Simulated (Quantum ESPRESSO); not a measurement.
# GaP: band edges, effective masses and transport

Aim: where do the bands of GaP have their extrema, how heavy are electrons and holes, and what Seebeck coefficient follows?

Main program and level: Quantum ESPRESSO 7.5; DFT PBEsol, scalar-relativistic, plane waves, GBRV ultrasoft pseudopotentials.

## Step 1: Set-up

It takes space group F-43m (No. 216, cubic). Conventional cell: a = 5.451 Å, b = 5.451 Å, c = 5.451 Å, α = 90.00°, β = 90.00°, γ = 90.00°. Nearest to Ga lie 4 P at 2.36 Å. P has 4 Ga at 2.36 Å nearest. Farther neighbours are not listed.

Coordinates:

```cif
data_structure
_symmetry_space_group_name_H-M 'F-43m'
_symmetry_Int_Tables_number 216
_cell_length_a 5.4510
_cell_length_b 5.4510
_cell_length_c 5.4510
_cell_angle_alpha 90.000
_cell_angle_beta 90.000
_cell_angle_gamma 90.000
_cell_volume 161.97
loop_
_atom_site_label
_atom_site_type_symbol
_atom_site_symmetry_multiplicity
_atom_site_Wyckoff_symbol
_atom_site_fract_x
_atom_site_fract_y
_atom_site_fract_z
_atom_site_occupancy
Ga1 Ga 4 a 0.00000 0.00000 0.00000 1
P1 P 4 d 0.25000 0.25000 0.75000 1
```

## Step 2: A first look on a coarse mesh

A cheap first run: it tells metal from semiconductor and sets the mesh and the occupations of what follows.

probe.in

```
&CONTROL
  calculation = 'scf'
  prefix      = 'x'
  outdir      = './tmp'
  pseudo_dir  = './pseudo'
  tprnfor     = .true.
  tstress     = .true.
  verbosity   = 'high'
/
&SYSTEM
  ibrav       = 0
  nat         = 2
  ntyp        = 2
  ecutwfc     = 45.0
  ecutrho     = 270.0
  occupations = 'smearing'
  smearing    = 'gaussian'
  degauss     = 0.01
/
&ELECTRONS
  conv_thr         = 1.0d-07
  mixing_beta      = 0.7
  electron_maxstep = 100
/
ATOMIC_SPECIES
 Ga     69.7230  Ga.upf
 P      30.9738  P.upf
CELL_PARAMETERS angstrom
     0.000000000    2.725500000    2.725500000
     2.725500000    0.000000000    2.725500000
     2.725500000    2.725500000    0.000000000
ATOMIC_POSITIONS crystal
 Ga     0.000000000   0.000000000   0.000000000
 P      0.250000000   0.250000000   0.250000000
K_POINTS automatic
 6 6 6 0 0 0
```

On the command line:

```console
OMP_NUM_THREADS=1 mpirun -n 4 pw.x -nk 4 -in probe.in > probe.out
```

Output:

```text
Program PWSCF v.7.5

     This program is part of the open-source Quantum ESPRESSO suite
     for quantum simulation of materials; please cite
         "P. Giannozzi et al., J. Phys.:Condens. Matter 21 395502 (2009);
         "P. Giannozzi et al., J. Phys.:Condens. Matter 29 465901 (2017);
         "P. Giannozzi et al., J. Chem. Phys. 152 154105 (2020);
     in publications or presentations arising from this work. More details at

     Message from routine setup:
     using ibrav=0 with symmetry is DISCOURAGED, use correct ibrav instead

     G-vector sticks info
     --------------------
     sticks:   dense  smooth     PW     G-vecs:    dense   smooth      PW
     Sum         979     661    199                20395    11113    1917

     Using Slab Decomposition

     bravais-lattice index     =            0
     lattice parameter (alat)  =       7.2838  a.u.
     unit-cell volume          =     273.2531 (a.u.)^3
     number of atoms/cell      =            2
     number of atomic types    =            2
     number of electrons       =        24.00
     number of Kohn-Sham states=           16
     kinetic-energy cutoff     =      45.0000  Ry
     charge density cutoff     =     270.0000  Ry
     scf convergence threshold =      1.0E-07
     mixing beta               =       0.7000
     number of iterations used =            8  plain     mixing
     Exchange-correlation= SLA  PW   PSX  PSC
                           (   1   4  10   8   0   0   0)

     celldm(1)=   7.283834  celldm(2)=   0.000000  celldm(3)=   0.000000
     celldm(4)=   0.000000  celldm(5)=   0.000000  celldm(6)=   0.000000

     crystal axes: (cart. coord. in units of alat)
               a(1) = (   0.000000   0.707107   0.707107 )
               a(2) = (   0.707107   0.000000   0.707107 )
               a(3) = (   0.707107   0.707107   0.000000 )

     reciprocal axes: (cart. coord. in units 2 pi/alat)
               b(1) = ( -0.707107  0.707107  0.707107 )
               b(2) = (  0.707107 -0.707107  0.707107 )
               b(3) = (  0.707107  0.707107 -0.707107 )

     PseudoPot. # 1 for Ga read from file:
     ./pseudo/Ga.upf
     Pseudo is Ultrasoft + core correction, Zval = 19.0
     Using radial grid of  871 points,  6 beta functions with:
                l(1) =   0
                l(2) =   0
                l(3) =   1
                l(4) =   1
                l(5) =   2
                l(6) =   2
     Q(r) pseudized with  8 coefficients,  rinner =    1.250   1.250   1.250
                                                       1.250   1.250

     PseudoPot. # 2 for P  read from file:
     ./pseudo/P.upf
     Pseudo is Ultrasoft + core correction, Zval =  5.0
     Using radial grid of  903 points,  6 beta functions with:
                l(1) =   0
                l(2) =   0
                l(3) =   1
                l(4) =   1
                l(5) =   2
                l(6) =   2
     Q(r) pseudized with  8 coefficients,  rinner =    1.300   1.300   1.300
                                                       1.300   1.300

     atomic species   valence    mass     pseudopotential
     Ga               19.00    69.72300     Ga( 1.00)
     P                 5.00    30.97380     P ( 1.00)

     24 Sym. Ops. (no inversion) found

                                    s                        frac. trans.

      isym =  1     identity

 cryst.   s( 1) = (     1          0          0      )
                  (     0          1          0      )
                  (     0          0          1      )

 cart.    s( 1) = (  1.0000000 -0.0000000  0.0000000 )
                  ( -0.0000000  1.0000000  0.0000000 )
                  ( -0.0000000  0.0000000  1.0000000 )

      isym =  2     180 deg rotation - cart. axis [0,0,1]

 cryst.   s( 2) = (     0          1         -1      )
                  (     1          0         -1      )
                  (     0          0         -1      )

 cart.    s( 2) = ( -1.0000000  0.0000000  0.0000000 )
                  (  0.0000000 -1.0000000  0.0000000 )
                  (  0.0000000 -0.0000000  1.0000000 )

      isym =  3     180 deg rotation - cart. axis [0,1,0]

 cryst.   s( 3) = (     0         -1          1      )
                  (     0         -1          0      )
                  (     1         -1          0      )

 cart.    s( 3) = ( -1.0000000 -0.0000000 -0.0000000 )
                  (  0.0000000  1.0000000 -0.0000000 )
                  (  0.0000000  0.0000000 -1.0000000 )

      isym =  4     180 deg rotation - cart. axis [1,0,0]

 cryst.   s( 4) = (    -1          0          0      )
                  (    -1          0          1      )
                  (    -1          1          0      )

 cart.    s( 4) = (  1.0000000  0.0000000 -0.0000000 )
                  ( -0.0000000 -1.0000000 -0.0000000 )
                  ( -0.0000000 -0.0000000 -1.0000000 )

      isym =  5     120 deg rotation - cart. axis [-1,-1,-1]

 cryst.   s( 5) = (     0          0          1      )
[...]
cart.    s( 5) = (  0.0000000  1.0000000 -0.0000000 )
[...]
isym =  6     120 deg rotation - cart. axis [-1,1,1]

 cryst.   s( 6) = (     1         -1          0      )
[...]
cart.    s( 6) = ( -0.0000000 -1.0000000 -0.0000000 )
[...]
isym =  7     120 deg rotation - cart. axis [1,1,-1]

 cryst.   s( 7) = (    -1          1          0      )
[...]
cart.    s( 7) = ( -0.0000000  1.0000000  0.0000000 )
[...]
isym =  8     120 deg rotation - cart. axis [1,-1,1]

 cryst.   s( 8) = (     0          0         -1      )
[...]
cart.    s( 8) = (  0.0000000 -1.0000000  0.0000000 )
[...]
isym =  9     120 deg rotation - cart. axis [1,1,1]

 cryst.   s( 9) = (     0          1          0      )
[...]
cart.    s( 9) = ( -0.0000000  0.0000000  1.0000000 )
[...]
isym = 10     120 deg rotation - cart. axis [-1,1,-1]

 cryst.   s(10) = (    -1          0          1      )
[...]
cart.    s(10) = (  0.0000000 -0.0000000  1.0000000 )
[...]
isym = 11     120 deg rotation - cart. axis [1,-1,-1]

 cryst.   s(11) = (     1          0         -1      )
[...]
cart.    s(11) = (  0.0000000  0.0000000 -1.0000000 )
[...]
isym = 12     120 deg rotation - cart. axis [-1,-1,1]

 cryst.   s(12) = (     0         -1          0      )
[...]
-86.2244 -86.2244 -86.2242  -6.8895  -6.8578  -6.8578  -6.7643  -6.7643
    -4.5249   5.2228   7.2632   7.2632   9.9718  12.0104  12.0104  12.5787

     occupation numbers
     1.0000   1.0000   1.0000   1.0000   1.0000   1.0000   1.0000   1.0000
     1.0000   1.0000   1.0000   1.0000   0.0000   0.0000   0.0000   0.0000

          k = 0.2357 0.2357-0.2357 (  1399 PWs)   bands (ev):

   -86.2243 -86.2243 -86.2242  -6.9309  -6.8450  -6.8450  -6.7607  -6.7607
    -3.5677   2.3865   6.7233   6.7233   9.4458  12.3796  12.3796  15.1104

     occupation numbers
     1.0000   1.0000   1.0000   1.0000   1.0000   1.0000   1.0000   1.0000
     1.0000   1.0000   1.0000   1.0000   0.0000   0.0000   0.0000   0.0000

          k =-0.3536-0.3536 0.3536 (  1404 PWs)   bands (ev):

   -86.2245 -86.2242 -86.2242  -6.9495  -6.8406  -6.8406  -6.7569  -6.7569
    -2.7909   0.9451   6.5109   6.5109   9.2175  12.2777  12.2777  15.7211

     occupation numbers
     1.0000   1.0000   1.0000   1.0000   1.0000   1.0000   1.0000   1.0000
     1.0000   1.0000   1.0000   1.0000   0.0000   0.0000   0.0000   0.0000

          k = 0.2357 0.0000-0.0000 (  1383 PWs)   bands (ev):

[...]
occupation numbers
[...]
k = 0.3536 0.1179-0.1179 (  1384 PWs)   bands (ev):

[...]
occupation numbers
[...]
k =-0.2357-0.4714 0.4714 (  1398 PWs)   bands (ev):

[...]
occupation numbers
[...]
k =-0.1179-0.3536 0.3536 (  1398 PWs)   bands (ev):

[...]
occupation numbers
[...]
k = 0.0000-0.2357 0.2357 (  1380 PWs)   bands (ev):

[...]
occupation numbers
[...]
k = 0.4714 0.0000-0.0000 (  1379 PWs)   bands (ev):

[...]
occupation numbers
[...]
k =-0.1179-0.5893 0.5893 (  1386 PWs)   bands (ev):

[...]
occupation numbers
[...]
k =-0.0000-0.4714 0.4714 (  1386 PWs)   bands (ev):

[...]
occupation numbers
[...]
k =-0.7071 0.0000 0.0000 (  1362 PWs)   bands (ev):

[...]
occupation numbers
[...]
k =-0.2357-0.4714 0.7071 (  1392 PWs)   bands (ev):

[...]
occupation numbers
[...]
k =-0.1179-0.3536 0.5893 (  1400 PWs)   bands (ev):

   -86.2243 -86.2243 -86.2241  -6.9604  -6.8309  -6.8126  -6.7756  -6.7566
    -2.1175   1.1947   3.8983   5.1303  11.4748  12.0850  13.9093  15.3566

     occupation numbers
     1.0000   1.0000   1.0000   1.0000   1.0000   1.0000   1.0000   1.0000
     1.0000   1.0000   1.0000   1.0000   0.0000   0.0000   0.0000   0.0000

          k =-0.7071 0.2357 0.0000 (  1396 PWs)   bands (ev):

   -86.2243 -86.2242 -86.2241  -6.9714  -6.8193  -6.8047  -6.7856  -6.7510
    -1.8072   0.9827   4.2180   4.3273  11.0025  11.2054  15.1009  15.1266

     occupation numbers
     1.0000   1.0000   1.0000   1.0000   1.0000   1.0000   1.0000   1.0000
     1.0000   1.0000   1.0000   1.0000   0.0000   0.0000   0.0000   0.0000

     the Fermi energy is     8.2291 ev

!    total energy              =    -430.52992439 Ry
     estimated scf accuracy    <       0.00000004 Ry
     smearing contrib. (-TS)   =      -0.00000000 Ry
     internal energy E=F+TS    =    -430.52992439 Ry

     The total energy is F=E-TS. E is the sum of the following terms:
     one-electron contribution =    -396.47404201 Ry
     hartree contribution      =     206.44299210 Ry
     xc contribution           =     -53.90108835 Ry
     ewald contribution        =    -186.59778612 Ry

     convergence has been achieved in  10 iterations

     Forces acting on atoms (cartesian axes, Ry/au):

     atom    1 type  1   force =     0.00000000   -0.00000000    0.00000000
     atom    2 type  2   force =     0.00000000   -0.00000000   -0.00000000
     The non-local contrib.  to forces
     atom    1 type  1   force =     0.00000000    0.00000000   -0.00000000
     atom    2 type  2   force =     0.00000000    0.00000000   -0.00000000
     The ionic contribution  to forces
     atom    1 type  1   force =     0.00000000    0.00000000    0.00000000
     atom    2 type  2   force =    -0.00000000   -0.00000000   -0.00000000
     The local contribution  to forces
     atom    1 type  1   force =     0.00000000    0.00000000    0.00000000
     atom    2 type  2   force =     0.00000000    0.00000000    0.00000000
     The core correction contribution to forces
     atom    1 type  1   force =    -0.00000000   -0.00000000    0.00000000
     atom    2 type  2   force =     0.00000000   -0.00000000    0.00000000
     The Hubbard contrib.    to forces
     atom    1 type  1   force =     0.00000000    0.00000000    0.00000000
     atom    2 type  2   force =     0.00000000    0.00000000    0.00000000
     The SCF correction term to forces
     atom    1 type  1   force =    -0.00000000    0.00000000    0.00000000
     atom    2 type  2   force =     0.00000000    0.00000000    0.00000000

     Total force =     0.000000     Total SCF correction =     0.000000

     Computing stress (Cartesian axis) and pressure

          total   stress  (Ry/bohr**3)                   (kbar)     P=      -14.18
  -0.00009639   0.00000000  -0.00000000          -14.18        0.00       -0.00
  -0.00000000  -0.00009639   0.00000000           -0.00      -14.18        0.00
   0.00000000   0.00000000  -0.00009639            0.00        0.00      -14.18

     kinetic stress (kbar)   9961.16      0.00      0.00
                                0.00   9961.16      0.00
                                0.00      0.00   9961.16

     local   stress (kbar) -12006.09     -0.00      0.00
                               -0.00 -12006.09      0.00
                                0.00      0.00 -12006.09

     nonloc. stress (kbar)   6398.13     -0.00     -0.00
                               -0.00   6398.13     -0.00
                               -0.00     -0.00   6398.13

     hartree stress (kbar)  37046.01      0.00      0.00
                                0.00  37046.01      0.00
                                0.00      0.00  37046.01

     exc-cor stress (kbar)  -2365.24      0.00     -0.00
                                0.00  -2365.24     -0.00
                               -0.00     -0.00  -2365.24

     corecor stress (kbar)  -5563.35     -0.00      0.00
                               -0.00  -5563.35     -0.00
                                0.00     -0.00  -5563.35

     ewald   stress (kbar) -33484.80      0.00      0.00
                                0.00 -33484.80      0.00
                                0.00      0.00 -33484.80

     hubbard stress (kbar)      0.00      0.00      0.00
                                0.00      0.00      0.00
                                0.00      0.00      0.00

     DFT-D   stress (kbar)      0.00      0.00      0.00
[...]
XDM     stress (kbar)      0.00      0.00      0.00
[...]
dft-nl  stress (kbar)      0.00      0.00      0.00
                                0.00      0.00      0.00
                                0.00      0.00      0.00

     TS-vdW  stress (kbar)      0.00      0.00      0.00
                                0.00      0.00      0.00
                                0.00      0.00      0.00

     MDB     stress (kbar)      0.00      0.00      0.00
                                0.00      0.00      0.00
                                0.00      0.00      0.00

     3D-RISM stress (kbar)      0.00      0.00      0.00
                                0.00      0.00      0.00
                                0.00      0.00      0.00

     Writing all to output data dir ./tmp/x.save/ :
     XML data file, charge density, pseudopotentials, collected wavefunctions

   JOB DONE.
```

Elapsed: 3.2 s, on 4 MPI ranks of Arm Neoverse V1, shared host; peak memory 0.08 GiB.

This step gave:

```
free energy                  : -5857.6580 eV
energy per atom              : -2928.8290 eV
volume per atom              : 20.25 Å³
pressure                     : -1.418 GPa
gap on the ground-state mesh : 1.514 eV
```

The cell starts stretched (-1.4 GPa), and the mesh shows a gap of 1.51 eV.

(Part 1 of 7 ends here.)

[Launcher and loader lines and one remark on files are left out of these logs.]

[Logs are printed without paths, hosts, clocks, repeated set-up lines and the standing remarks that a program may print on its own settings, such as how far it seeks lower states.]

[Hosts, paths, dates, database ids (printed as entryN), source tags and the programs' standing remarks are cut or masked in the printed files.]
